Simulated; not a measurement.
**The germanene monolayer under a gate**

Wanted: Fermi level and gate voltage of the germanene monolayer as it is charged.

Program: an electronic-structure code. Level of theory: plane-wave DFT, PBE-D3(BJ), built-in PAW. Results are calculated unless marked as measured.

### Step 1. The structure

The cell holds 2 atoms: 2 Ge. Cell: a = 4.060 Å, b = 4.060 Å, c = 32.390 Å, α = 90.0°, β = 90.0°, γ = 120.0°. Vacuum lies along c.

### Step 2. Relaxation

The starting cell is a guess, so the in-plane lattice and the atoms are relaxed first, with the slab cut off from its images along the normal.

input.yaml

```yaml
crystal:
  lattice:
    - [4.06, 0.0, 0.0]
    - [-2.03, 3.5160631394, 0.0]
    - [0.0, 0.0, 32.3899999992]
  atoms:
    - { symbol: Ge, position: [0.6666666667, 0.3333333333, 0.4893485644] }
    - { symbol: Ge, position: [0.3333333333, 0.6666666667, 0.5106514356] }
  periodic: [true, true, false]
kpoints:
  mp_grid: { grid: [12, 12, 1] }
hamiltonian:
  xc: pbe
  dispersion: d3bj
scf:
  occupations: { method: fermi_dirac, width: 0.05 }
  convergence: { dr2_threshold: 1.0e-09 }
relax:
  f_tol: 0.004
  max_steps: 90
  cell: {}
output:
  write_potential: true
  write_density: true
  volumetric_format: npy
```

The run is started by

```console
$ dft run input.yaml --threads 4 --pin off --max-ram 12288MiB --backend cpu --events-out ev --progress --plain --runs-dir out
```

Numbers of over 12 decimals in the logs are rounded to 6 here.

The program printed:

```text
Warning: relax.cell: scf.convergence.dr2_threshold = 1e-9 eV is looser than the 1.75014723173e-10 eV advised for a relaxation that steers and ends on the stress (1e-10 eV for each atom of the cell: 2, times the square of relax.cell.stress_2d_tol = 0.05 N/m over 10.7 Å (the atoms' height at the walk's start and 5 Å past either face), 4.677e-2 GPa, over a crystal's default 0.05). What an SCF threshold leaves in a stress goes as its square root, and in the free energy as the threshold itself, and one threshold admits the most on a small cell: [figures from the program's tests cut] Set scf.convergence.dr2_threshold to 1.75014723173e-10 eV or tighter. [rest of the remark cut]
Engine: dft, aarch64-unknown-linux-gnu
Pseudopotentials: kind: paw
Pseudopotential: Ge, paw, valence charge 14, recommended cutoff 420 eV (normal), Ge.paw
Functional definition: PBE
  parameter kappa = 0.804
  parameter beta = 0.066725
  exchange = pbe_x(kappa = kappa, mu = beta*pi^2/3)
  correlation = pbe_c(beta = beta)
Crystal: 2 atoms, lattice volume = 462.374 Å³
Basis set: ecut = 420 eV, 9025 PW (Γ), exchange–correlation on 60×60×450 points (8 copies of the dense FFT grid, shifted against one another)
Bands: 18, of which v1, the nominal top of the filled ones, is band 14 counted from 1 (13 counted from 0)
Symmetry: 12 space group operations
Space group: P-3m1 (ITA 164), of the structure as read, at distance tolerance 7.7e-5 Å
k-points: 19 of 144
Non-local potential: Ge, projectors of the file, l = 0: 2, l = 1: 2, l = 2: 3, l = 3: 1
PAW form: soft (Blöchl's): semilocal exchange-correlation on the pseudo side does not see the compensation charge
PAW one-centre angular grid: Ge, 590 points (default); XC on 64 Gauss nodes
Initial density: superposition of atomic densities (neutral atoms: chi_scale 0, normalization atom), corrected by the library's trained network
Initial wavefunctions: pseudopotential atomic-orbital guess
Functional: x = pbe(κ = 0.804, μ = 0.219515), c = pbe(β = 0.066725)
SCF iter   1: F=—  HF=-8589.314111 eV  |F-HF|=—  |Δ(HF+E_count)|=         —  Δρ=7.25e-4  dr2=3.59e-3  ethr=1.77e-3  ⟨swp⟩=8.6  Hψ=2050  notcnv=0
preconditioner: auto → LDOS  [metal: Δε(μ)=0.467 eV  Ē_g=8.392 eV  σ=0.050 eV  W_gap=0.50  n_scr=16 (ndim 8)  ℏωp=4.9 eV  f_vac=0.844  D(μ)=0.28/eV (n_scr^D=2)  β→1.0]
SCF iter   2: F=—  HF=-8589.312674 eV  |F-HF|=—  |Δ(HF+E_count)|=   1.44e-3  Δρ=3.76e-4  dr2=4.98e-4  ethr=1.28e-5  ⟨swp⟩=3.1  Hψ=957  notcnv=0
SCF iter   3: F=—  HF=-8589.312507 eV  |F-HF|=—  |Δ(HF+E_count)|=   1.68e-4  Δρ=9.80e-5  dr2=4.95e-5  ethr=1.78e-6  ⟨swp⟩=2.6  Hψ=668  notcnv=0
SCF iter   4: F=—  HF=-8589.312499 eV  |F-HF|=—  |Δ(HF+E_count)|=   7.37e-6  Δρ=2.57e-5  dr2=2.51e-6  ethr=1.77e-7  ⟨swp⟩=3.0  Hψ=687  notcnv=0
SCF iter   5: F=—  HF=-8589.312492 eV  |F-HF|=—  |Δ(HF+E_count)|=   7.37e-6  Δρ=5.03e-6  dr2=9.58e-8  ethr=8.95e-9  ⟨swp⟩=3.6  Hψ=870  notcnv=0
SCF iter   6: F=—  HF=-8589.312492 eV  |F-HF|=—  |Δ(HF+E_count)|=   1.76e-7  Δρ=1.64e-6  dr2=9.85e-9  ethr=3.42e-10  ⟨swp⟩=2.7  Hψ=632  notcnv=0
SCF iter   7: F=-8589.312492 eV  HF=-8589.312492 eV  |F-HF|=2.16e-9  |Δ(HF+E_count)|=   2.12e-8  Δρ=1.99e-7  dr2=1.86e-10  ethr=3.57e-12  ⟨swp⟩=8.9  Hψ=2654  notcnv=0
SCF 1 converged in 7 iterations: F = -8589.312492 eV  dr2 = 1.86e-10
  greatest PAW one-centre occupation: 0.998 electrons in one spin orbital (limit 2), on the Ge atom at site 1 (counted from 0), in its partial waves of l = 2
relax step   1: F+E_penalty+E_count = -8589.31249203 eV  Δ(F+E_penalty+E_count) = +0.000e0 eV  max|allowed force component| = 6.594e-2 eV/Å  Δτ_max = 0.0000 Å  P = -0.649 N/m  Ω = 462.374 Å³  fix = [c, alpha, beta]  reactions: c -0.000 N/m  (7 SCF iters, accepted)
Crystal: 2 atoms, lattice volume = 457.871 Å³
Basis set: ecut = 420 eV, 8989 PW (Γ), exchange–correlation on 60×60×450 points (8 copies of the dense FFT grid, shifted against one another)
Initial density: handed on by an earlier stage of this run
Initial wavefunctions: those handed on with the density
iter 1 solved again at ethr=9.02e-7 eV; its pass at ethr=3.10e-3 eV (dr2=2.53e-4 eV) is discarded
SCF iter   1: F=—  HF=-8589.316931 eV  |F-HF|=—  |Δ(HF+E_count)|=         —  Δρ=1.73e-4  dr2=2.67e-4  ethr=9.02e-7  ⟨swp⟩=3.2  Hψ=2185  notcnv=0
preconditioner: auto → LDOS  [metal: Δε(μ)=0.455 eV  Ē_g=8.455 eV  σ=0.050 eV  W_gap=0.50  n_scr=16 (ndim 8)  ℏωp=4.9 eV  f_vac=0.840  D(μ)=0.28/eV (n_scr^D=2)  β→1.0]
SCF iter   2: F=—  HF=-8589.316874 eV  |F-HF|=—  |Δ(HF+E_count)|=   5.65e-5  Δρ=9.16e-5  dr2=6.59e-5  ethr=9.02e-7  ⟨swp⟩=2.9  Hψ=676  notcnv=0
SCF iter   3: F=—  HF=-8589.316882 eV  |F-HF|=—  |Δ(HF+E_count)|=   7.76e-6  Δρ=1.50e-5  dr2=1.12e-6  ethr=2.35e-7  ⟨swp⟩=2.9  Hψ=649  notcnv=0
SCF iter   4: F=—  HF=-8589.316874 eV  |F-HF|=—  |Δ(HF+E_count)|=   8.39e-6  Δρ=3.65e-6  dr2=4.10e-8  ethr=4.00e-9  ⟨swp⟩=3.1  Hψ=722  notcnv=0
SCF iter   5: F=—  HF=-8589.316874 eV  |F-HF|=—  |Δ(HF+E_count)|=   1.78e-8  Δρ=1.11e-6  dr2=3.39e-9  ethr=1.47e-10  ⟨swp⟩=3.3  Hψ=771  notcnv=0
SCF iter   6: F=-8589.316874 eV  HF=-8589.316874 eV  |F-HF|=1.28e-9  |Δ(HF+E_count)|=   1.28e-8  Δρ=2.21e-7  dr2=1.32e-10  ethr=3.57e-12  ⟨swp⟩=9.8  Hψ=2149  notcnv=0
SCF 2 converged in 6 iterations: F = -8589.316874 eV  dr2 = 1.32e-10
relax step   2: F+E_penalty+E_count = -8589.31687377 eV  Δ(F+E_penalty+E_count) = -4.382e-3 eV  max|allowed force component| = 4.118e-2 eV/Å  Δτ_max = 0.0003 Å  P = -0.334 N/m  Ω = 457.871 Å³  energy of the carried Pulay correction = +7.100e-5 eV  fix = [c, alpha, beta]  reactions: c -0.000 N/m  (6 SCF iters, accepted)
Crystal: 2 atoms, lattice volume = 453.425 Å³
Basis set: ecut = 420 eV, 8905 PW (Γ), exchange–correlation on 60×60×450 points (8 copies of the dense FFT grid, shifted against one another)
iter 1 solved again at ethr=7.84e-7 eV; its pass at ethr=3.10e-3 eV (dr2=2.19e-4 eV) is discarded
SCF iter   1: F=—  HF=-8589.318445 eV  |F-HF|=—  |Δ(HF+E_count)|=         —  Δρ=1.90e-4  dr2=2.31e-4  ethr=7.84e-7  ⟨swp⟩=3.2  Hψ=2207  notcnv=0
preconditioner: auto → LDOS  [metal: Δε(μ)=0.455 eV  Ē_g=8.509 eV  σ=0.050 eV  W_gap=0.50  n_scr=16 (ndim 8)  ℏωp=4.9 eV  f_vac=0.840  D(μ)=0.28/eV (n_scr^D=2)  β→1.0]
SCF iter   2: F=—  HF=-8589.318415 eV  |F-HF|=—  |Δ(HF+E_count)|=   2.99e-5  Δρ=8.71e-5  dr2=5.57e-5  ethr=7.84e-7  ⟨swp⟩=2.3  Hψ=620  notcnv=0
SCF iter   3: F=—  HF=-8589.318425 eV  |F-HF|=—  |Δ(HF+E_count)|=   9.13e-6  Δρ=1.60e-5  dr2=1.26e-6  ethr=1.99e-7  ⟨swp⟩=3.1  Hψ=677  notcnv=0
SCF iter   4: F=—  HF=-8589.318417 eV  |F-HF|=—  |Δ(HF+E_count)|=   7.42e-6  Δρ=3.47e-6  dr2=3.62e-8  ethr=4.49e-9  ⟨swp⟩=2.9  Hψ=684  notcnv=0
SCF iter   5: F=—  HF=-8589.318417 eV  |F-HF|=—  |Δ(HF+E_count)|=   3.77e-8  Δρ=1.01e-6  dr2=2.71e-9  ethr=1.29e-10  ⟨swp⟩=3.3  Hψ=803  notcnv=0
SCF iter   6: F=-8589.318417 eV  HF=-8589.318417 eV  |F-HF|=1.21e-9  |Δ(HF+E_count)|=   9.21e-9  Δρ=2.02e-7  dr2=1.10e-10  ethr=3.57e-12  ⟨swp⟩=9.7  Hψ=2096  notcnv=0
SCF 3 converged in 6 iterations: F = -8589.318417 eV  dr2 = 1.10e-10
relax step   3: F+E_penalty+E_count = -8589.31841707 eV  Δ(F+E_penalty+E_count) = -1.543e-3 eV  max|allowed force component| = 1.122e-2 eV/Å  Δτ_max = 0.0036 Å  P = +0.020 N/m  Ω = 453.425 Å³  energy of the carried Pulay correction = +1.418e-4 eV  fix = [c, alpha, beta]  reactions: c +0.000 N/m  (6 SCF iters, accepted)
[...]
relax step   4: F+E_penalty+E_count = -8589.31843272 eV  Δ(F+E_penalty+E_count) = -1.564e-5 eV  max|allowed force component| = 1.909e-3 eV/Å  Δτ_max = 0.0016 Å  P = +0.001 N/m  Ω = 453.543 Å³  energy of the carried Pulay correction = +1.399e-4 eV  fix = [c, alpha, beta]  reactions: c +0.000 N/m  (5 SCF iters, accepted)
Basis set: ecut = 420 eV, 8905 PW (Γ), exchange–correlation on 54×54×450 points (8 copies of the dense FFT grid, shifted against one another)
Initial wavefunctions: pseudopotential atomic-orbital guess (no wavefunctions were taken with the density)
iter 1 solved again at ethr=1.97e-7 eV; its pass at ethr=3.10e-3 eV (dr2=5.52e-5 eV) is discarded
SCF iter   1: F=—  HF=-8589.318343 eV  |F-HF|=—  |Δ(HF+E_count)|=         —  Δρ=4.08e-6  dr2=2.10e-8  ethr=1.97e-7  ⟨swp⟩=4.9  Hψ=3307  notcnv=0
eigensolver tolerance schedule: the retry pair's looser diagonalisation over-reported the residual by 2629.50 of it (diagonalisation noise at 0.20 of the residual, at the tolerance the schedule requests for it); recorded, not acted on — ethr = c·dr2/N_el stays at c = 1.0e-1
SCF iter   2: F=—  HF=-8589.318294 eV  |F-HF|=—  |Δ(HF+E_count)|=   4.90e-5  Δρ=2.06e-6  dr2=1.13e-8  ethr=7.50e-11  ⟨swp⟩=3.9  Hψ=944  notcnv=0
SCF iter   3: F=—  HF=-8589.318294 eV  |F-HF|=—  |Δ(HF+E_count)|=   1.08e-8  Δρ=8.59e-7  dr2=2.20e-9  ethr=4.02e-11  ⟨swp⟩=2.1  Hψ=613  notcnv=0
SCF iter   4: F=-8589.318294 eV  HF=-8589.318294 eV  |F-HF|=5.49e-10  |Δ(HF+E_count)|=   3.17e-9  Δρ=1.75e-7  dr2=1.09e-10  ethr=3.57e-12  ⟨swp⟩=15.7  Hψ=2676  notcnv=0
SCF 5 converged in 4 iterations: F = -8589.318294 eV  dr2 = 1.09e-10
relax step   5: F+E_penalty+E_count = -8589.31829381 eV  Δ(F+E_penalty+E_count) = +1.389e-4 eV  max|allowed force component| = 1.888e-3 eV/Å  Δτ_max = 0.0000 Å  P = +0.001 N/m  Ω = 453.543 Å³  fix = [c, alpha, beta]  reactions: c +0.000 N/m  stress off target by 9.76e-4 N/m on what of the cell is left free  SCF on the basis re-selected at this cell (its energy is not comparable with the rows above)  (4 SCF iters)
basis re-selected at this cell: Δ(F+E_penalty+E_count) = +1.389e-4 eV, ΔP = +0.000 N/m vs the last step (what re-selecting the basis moved, of the pressure what is left beyond the Pulay correction that the steps carried, after the strain that the cell walked since its last selection, with what the two solves' SCF thresholds leave and, on support functions, any second-order correction that the steps lacked; it is no measure of the basis error at this ecutwfc). The dense FFT grid was sized anew with the basis: this SCF ran on 27×27×225 points, the steps before it on 30×30×225, so part of this shift can come from that change (see relax.cell in the input reference). [rest of the remark cut]
SCF converged after 4 iterations
Free energy (F): -8589.318294 eV
Harris-Foulkes:  -8589.318294 eV  (|F-HF|=5.49e-10)
Internal energy: -8589.316358 eV  (E = F + TS)
E sigma→0 (E₀):  -8589.317326 eV
Entropy (-TS):   -0.001936 eV (-0.968 meV/atom)
Fermi energy:    -4.465086 eV
--- Per-component energies (eV) ---
  E_band       = -651.409719
  E_kinetic    = 220.272982
  E_local      = -42444.020153  (includes V_loc(G=0)·N_el)
  E_nonlocal   = 834.370911
  E_hartree    = 20742.746403
  E_xc         = -149.595334
  E_vxc        = -126.906380  (∫ρ·V_xc dr)
  E_paw        = -4036.834874  (= ΣΔE_a)
  E_vpaw       = -620.620475  (= ΣTr[D̂ρ^β])
  E_aug_tail   = 0.000632  (compensation charges beyond the density's cutoff)
  E_ewald      = 16244.051570
  E_disp       = -0.308496  (pairwise vdW)
  E_smearing   = -0.001936  (= −TS)
  E_closure    = 0.000000  (closes the sum)
  Σ components = -8589.318294   (vs F -8589.318294, Δ=0.00e0)
--- Forces (eV/Å), atoms counted from 1 ---
  atom   1  Ge     0.00000000     0.00000000     0.00188762
  atom   2  Ge     0.00000000    -0.00000000    -0.00188762
  max |Σ_I F_I| component: 4.63e-18 eV/Å
--- 2D stress c σ (N/m, compression-positive) ---
        0.000976       0.000000      -0.000000
        0.000000       0.000976      -0.000000
       -0.000000      -0.000000       0.000000
  P = ½ c Tr σ = 0.0010 N/m
--- Band table (eV; the first three rows and the last of 19) ---
  k-point 0: bands = [... 10 lower, -15.7746, -7.9977, -4.9004, -4.9004, -3.8621, -2.1636, -0.5528, -0.5528]
  k-point 1: bands = [... 10 lower, -15.6978, -8.0479, -5.7683, -5.0612, -3.0010, -2.1267, -0.6500, -0.2603]
  k-point 2: bands = [... 10 lower, -15.4694, -8.4300, -6.5493, -5.4306, -2.4179, -2.0573, -0.3752, 0.0923]
  k-point 18: bands = [... 10 lower, -12.7017, -12.7017, -8.2089, -4.4651, -4.4651, -0.0545, 1.8735, 1.8735]
  the weakly bound empty levels are not read free of the cell's end (no_gap_told)
--- Relaxed structure (4 steps of the walk, 4 accepted, 1 SCFs on fresh bases) ---
  F+E_penalty+E_count = -8589.31829381 eV   max|allowed force component| = 1.888e-3 eV/Å   (the final SCF, on the basis selected at the relaxed cell)
  cell:  # Å, volume = 453.5430 Å³
    - [4.021041, 0, 0]
    - [-2.010520, 3.482323, 0]
    - [0, 0, 32.3899999992]
  atoms:
    - { symbol: Ge, position: [0.666667, 0.333333, 0.489417] }
    - { symbol: Ge, position: [0.333333, 0.666667, 0.510583] }
```

The job ended after 9 s (4 threads of Arm Neoverse V2, shared host; peak memory 0.75 GiB; 34 s of CPU time).

Relaxation path:

```
step  energy less that of the first step (eV)  largest force component (eV/Å)  volume (Å³)
   1                                   0.0000                          0.0659       462.37
   2                                  -0.0044                          0.0412       457.87
   3                                  -0.0059                          0.0112       453.42
   4                                  -0.0059                          0.0019       453.54
  5*                                  -0.0058                          0.0019       453.54
```

Relaxation steps marked * repeat the geometry before them on a plane-wave basis chosen anew for their cell, so energy and pressure can jump there.

Forces are held to the 12 operations that the run works with; a distortion that breaks them can't arise in this run.

```
cell as run  before  after  change
      a (Å)   4.060  4.021  -1.0 %
      b (Å)   4.060  4.021  -1.0 %
```

The relaxed structure:

```xyz
2
Lattice="4.0210 0.0000 0.0000 -2.0105 3.4823 0.0000 0.0000 0.0000 32.3900" Properties=species:S:1:pos:R:3
Ge    2.0105    1.1608   15.8522
Ge    0.0000    2.3215   16.5378
```

This step gave:

| Property | Result |
| --- | --- |
| energy at zero smearing | -8589.3173 eV |

The lattice constant a goes from 4.060 to 4.021 Å.

(Part 1 of 4 ends here.)

[Logs are printed without paths, hosts, clocks, repeated set-up lines and the standing remarks that a program may print on its own settings, such as how far it seeks lower states.]

[Hosts, paths, dates, database ids (printed as entryN), source tags and the programs' standing remarks are cut or masked in the printed files.]

[Maps of the electrostatic potential energy from the program leave out the sawtooth potential of an applied field or a dipole correction, so their vacuum need not be flat; planar profiles and work functions include it.]
